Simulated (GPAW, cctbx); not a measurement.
# How far are the atoms of (HfN)2(TaC)2 from free atoms?

Question: by how much does bonding change the X-ray structure factors of (HfN)2(TaC)2, how firmly does DFT give the change, and what does a routine refinement make of it?

The cell is a (HfN)2(TaC)2 superlattice along [001] of the rock-salt type, started at the mean lattice constant and relaxed freely, with no substrate. All numbers below are calculated.

## Step 1: Find the equilibrium geometry

The density hangs on the geometry, so cell and atoms are relaxed first, with the symmetry held. The cutoff is set higher than for the density because stress converges slowly with plane waves.

Settings: GPAW 26.7.0, PBE, 900 eV, 7×7×3 k-points (along the axes of the calculation cell), Fermi–Dirac width 0.1 eV, BFGS to 0.03 eV/Å.

```text
cell
1.0
     3.189051583    0.000000000    0.000000000
     0.000000000    3.189051583    0.000000000
     0.000000000    0.000000000    9.020000000
Hf N Ta C
2 2 2 2
Direct
0.500000000 0.000000000 0.875000000
0.000000000 0.500000000 0.125000000
0.000000000 0.500000000 0.875000000
0.500000000 0.000000000 0.125000000
0.500000000 0.000000000 0.375000000
0.000000000 0.500000000 0.625000000
0.000000000 0.500000000 0.375000000
0.500000000 0.000000000 0.625000000
```

```console
$ OMP_NUM_THREADS=1 mpirun -n 4 gpaw python run.py > gpaw.log
```

```text
BFGS:    0      -79.076043        0.926109
BFGS:    1      -79.111995        0.773307
BFGS:    2      -79.189445        0.402244
BFGS:    3      -79.197886        0.274425
...
BFGS:    8      -79.210084        0.034907
BFGS:    9      -79.210222        0.032552
BFGS:   10      -79.210299        0.024209
cell  3.1887 3.1887 9.1149  90.00 90.00 90.00
volume 92.682 A^3, largest force 0.024 eV/A, largest stress 0.31 GPa
```

After 10 steps the volume has changed by +1.0 % and the energy by -0.134 eV; the largest stress left is 0.31 GPa. It took 5.5 min on 4 cores of Arm Neoverse V1 (shared host), peak memory 1.5 GiB.

Relaxed structure: P4/nmm (no. 129, origin choice 1), a = 3.1887 Å, b = 3.1887 Å, c = 9.1149 Å, α = 90.00°, β = 90.00°, γ = 90.00°.

| atom | mult. | x | y | z |
| --- | --- | --- | --- | --- |
| Ta1 | 2 | 1/2 | 0 | 0.3838 |
| Hf1 | 2 | 1/2 | 0 | 0.8674 |
| N1 | 2 | 0 | 1/2 | 0.8771 |
| C1 | 2 | 0 | 1/2 | 0.3764 |

## Step 2: The all-electron density

X-rays see the whole electron density, so the PAW density is rebuilt with its core regions. Subtracting spherical free atoms from the same code cancels the cores and leaves the deformation density Δρ, the part due to bonding.

Settings: PBE, 550 eV, 8×8×3 k-points (along the axes of the calculation cell), Fermi–Dirac width 0.1 eV; primitive cell of 8 atoms.

```console
$ OMP_NUM_THREADS=1 mpirun -n 4 gpaw python run.py > gpaw.log
```

```text
|iter:   1|       0s |  -86.161281 | +0.24 |       |
|iter:   2|       2s |  -83.837726 | -1.15 | -0.87 |
|iter:   3|       4s |  -78.870793 | +0.18 | -0.93 |
...
|iter:  13|      24s |  -78.439012c| -6.78 | -5.40c|
|iter:  14|      25s |  -78.439012c| -7.22 | -5.78c|
|iter:  15|      26s |  -78.439012c| -7.74c| -6.13c|
```

```text
grid (36, 36, 100)  electrons 316.000  moved by bonding 2.140 e
deformation density beyond 0.5 A of the nuclei: max 0.174, min -0.142 e/A^3
atom        x       y       z   Voronoi charge  moment
Ta1    0.5000  0.0000  0.3838      0.470       0.00
Ta2    0.0000  0.5000  0.6162      0.470       0.00
Hf3    0.5000  0.0000  0.8674      0.454       0.00
Hf4    0.0000  0.5000  0.1326      0.454       0.00
N 5    0.0000  0.5000  0.8771     -0.401       0.00
N 6    0.5000  0.0000  0.1229     -0.401       0.00
C 7    0.0000  0.5000  0.3764     -0.524       0.00
C 8    0.5000  0.0000  0.6236     -0.524       0.00
mean inner potential of superposed free atoms 31.401 V
total magnetic moment 0.000 muB
```

Deformation density in a plane through the shortest contact of the Ta atom at the origin, in 0.01 e/Å³ (clipped at ±99); x from -1.6 to 3.8 Å, y from 2.4 down to -2.4 Å:

```text
 -4   1  11  12   .   .  13   8  -6 -10   .   .   2  -7   1   7
 -4   1  11  11   .   .  13   8  -6  -8   .   .   1  -7   1   7
 -7  -1   7  10   9   9   8   4  -4  -6  -4  -4  -5  -6  -1   6
 -4  -2   1   4   4   3   2   1  -1  -2  -2   0   0  -1  -2  -2
  2  -2  -5  -5  -5  -5  -6  -2   4   7   8   9   8   4  -2  -8
  7  -2  -7   0   .   .  -6  -3   8  11   .   .  11   8  -2  -5
  7  -1  -6   3   .   . -14  -4  11  13   .   .  12  10  -1  -4
  7  -2  -7   0   .   .  -6  -3   8  11   .   .  11   8  -2  -5
  2  -2  -5  -5  -5  -5  -6  -2   4   7   8   9   8   4  -2  -8
 -4  -2   1   4   4   3   2   1  -1  -2  -2   0   0  -1  -2  -2
 -7  -1   7  10   9   9   8   4  -4  -6  -4  -4  -5  -6  -1   6
 -4   1  11  11   .   .  13   8  -6  -8   .   .   1  -7   1   7
 -4   1  11  12   .   .  13   8  -6 -10   .   .   2  -7   1   7
```

Atoms in or within 0.15 Å of the plane: Ta (0.0, 0.0), Ta (2.1, 2.2), Ta (2.1, -2.2), C (-0.1, 2.2), C (-0.1, -2.2), C (2.2, 0.0) Å. Dots mark points within about 0.45 Å of a nucleus; large values next to them are atomic features.

C gains most (-0.52 e) and Ta loses most (+0.47 e), which isn't the order of electronegativity: valence and coordination count too, and Voronoi cells cut space at the midplane whatever the atoms' sizes. Such charges fall far short of formal ones, since overlapping free atoms already put density on their neighbours. Along the shortest contact from the Ta atom at the map's origin, Ta–C at 2.19 Å, Δρ is +0.04 e/Å³ at the midpoint and highest, +0.14, 1.49 Å from Ta (points within 0.5 Å of a nucleus left out): little sits at the middle, as in a polar contact, whose build-up shifts to the more electronegative atom. At the midpoints of other shortest contacts it is +0.04 (Hf–C, 2.22 Å), +0.01 (Hf–N, 2.26 Å), -0.03 (Ta–N, 2.38 Å) and 0.00 (Ta–Ta, 3.09 Å) e/Å³. Point values carry grid noise of about 0.01 e/Å³. The run needed 15 iterations, 38 s.

## Step 3: From the density to structure factors

The Fourier components of Δρ, added to those of the free atoms, give the static X-ray structure factors; the Mott–Bethe relation turns them into the Fourier components V of the potential that fast electrons feel.

```text
static structure factors of the conventional cell: F in electrons, V (Mott-Bethe) in volts
   h  k  l      d  |F| table  |F| free   |F| DFT   change   |V| free  |V| DFT  change %
   0  0  1  9.1149    10.278    10.266    10.323    0.057     0.935    0.700    -25.1
   0  0  2  4.5575     2.693     2.686     2.701    0.015     0.245    0.229     -6.3
   0  0  3  3.0383    28.279    28.238    28.285    0.048     1.649    1.628     -1.3
   1  0  1  3.0098     6.653     6.684     6.794    0.109     0.528    0.479     -9.3
   1  0  2  2.6127   229.327   229.129   227.678   -1.451    11.250   11.739      4.4
   0  0  4  2.2787   249.667   249.279   250.011    0.733    15.534   15.346     -1.2
   1  1  0  2.2548   254.044   253.639   254.342    0.703    15.679   15.503     -1.1
   1  0  3  2.1997    28.139    28.086    28.111    0.025     1.484    1.478     -0.4
   1  1  1  2.1888     8.346     8.375     8.298   -0.077     0.502    0.520      3.6
   1  1  2  2.0209     2.173     2.172     2.218    0.046     0.152    0.143     -6.1
   1  0  4  1.8540     3.016     3.012     2.974   -0.038     0.076    0.083      8.6
   0  0  5  1.8230    39.580    39.515    39.012   -0.503     1.903    1.985      4.3
   1  1  3  1.8106    24.737    24.654    24.682    0.028     1.167    1.162     -0.4
   1  1  4  1.6028   221.068   220.625   220.730    0.105    11.325   11.312     -0.1
```

The largest X-ray change is -1.45 e on 102, 0.6 % of |F|. For electrons V goes as (Z − F)/g², so a change of F counts against Z − F, which is small at low angle and wherever the atoms' terms cancel: |V| of 001 moves by -25.1 % (0.94 to 0.70 V) against +0.6 % in |F|. The last three rows still change by up to 0.50 e; the table stops while the angles are still low. The tabulated Hartree–Fock atoms differ from the free DFT atoms by up to 0.44 e, so the choice of reference atom matters too.

## Step 4: Convergence

Cheaper settings are set against the first, tightest run to find what the result needs. Some rows differ from it in more than one setting, so each label gives them all, and single effects show between rows that share the rest.

```csv
run,ΔF 102 (e),ΔF 004 (e),ΔF 110 (e),q(C) (e),moved (e),time
550 eV 8×8×3,-1.451,+0.733,+0.703,-0.524,2.140,38 s
250 eV 7×7×3,-1.091,+0.363,+0.312,-0.496,2.255,11 s
350 eV 7×7×3,-1.343,+0.628,+0.585,-0.522,2.194,16 s
```

No other run stays within 0.03 e of the base. The largest error, 0.391 e, comes with 250 eV 7×7×3. Times are from shared hosts.

## Step 5: Refining ordinary atoms against data with bonding

Routine crystallography fits spherical atoms. To see the bias, intensities are simulated from tabulated atoms plus the DFT change ΔF, so that bonding alone can misfit (3048 reflections of the full sphere, merged to the counts below, to 0.5 Å, 1.5 % proportional noise plus counting noise, assumed isotropic U as listed, Δρ smeared by the mean U) and refined with cctbx over different ranges.

| range | data | R1 | GooF | U Ta1 (true 0.0031) | U Hf1 (true 0.0031) | U N1 (true 0.0067) | U C1 (true 0.0069) | largest shift (Å) | Δρ max, min (e/Å³) |
| --- | --- | --- | --- | --- | --- | --- | --- | --- | --- |
| all data | 282 | 0.0044 | 0.96 | 0.0031 | 0.0031 | 0.0069 | 0.0070 | 0.0025 | 0.52, -0.49 |
| low resolution, d > 0.84 | 73 | 0.0043 | 0.98 | 0.0032 | 0.0032 | 0.0084 | 0.0082 | 0.0026 | 0.35, -0.29 |
| high order, d < 0.75 | 185 | 0.0042 | 0.92 | 0.0031 | 0.0031 | 0.0068 | 0.0068 | 0.0023 | 0.44, -0.35 |
| occupancies free, d > 0.7 | 118 | 0.0045 | 1.03 | 0.0031 | 0.0031 | 0.0077 | 0.0069 | 0.0039 | 0.37, -0.41 |

With all data GooF is 0.96, so at this noise the bonding hardly shows; the top residual peak, near noise level, lies 0.91 Å from Hf and 1.31 Å from C. No U is off by more than 3 s.u. at low resolution. With Ta1 held at 1 and the scale free, the other occupancies refine to Hf1 1.001(0.001), N1 0.996(0.025) and C1 0.985(0.031), within three s.u. of full.

## Step 6: Answer

Bonding moves 2.14 e in the primitive cell of (HfN)2(TaC)2 and changes the structure factors of the conventional cell in the table above by at most 1.45 e (102, 0.6 %), and among reflections above 2 % of the strongest by up to 1.6 % (101). The shortest bond, Ta–C, has Δρ = +0.04 e/Å³ at its midpoint, low for a shared bond; with the charge transfer this is a polar contact. No other run stays within 0.03 e of the base. The largest error, 0.391 e, comes with 250 eV 7×7×3. With all data GooF is 0.96, so at this noise the bonding hardly shows. Limits: static density, frozen cores, no spin–orbit coupling.

[Outputs are excerpts: Python notices, other lines and further rows are left out; steps that failed or that the build refused (PBEsol, TPSS) are not shown.]

[Logs are printed without paths, hosts, clocks, repeated set-up lines and the standing remarks that a program may print on its own settings, such as how far it seeks lower states.]
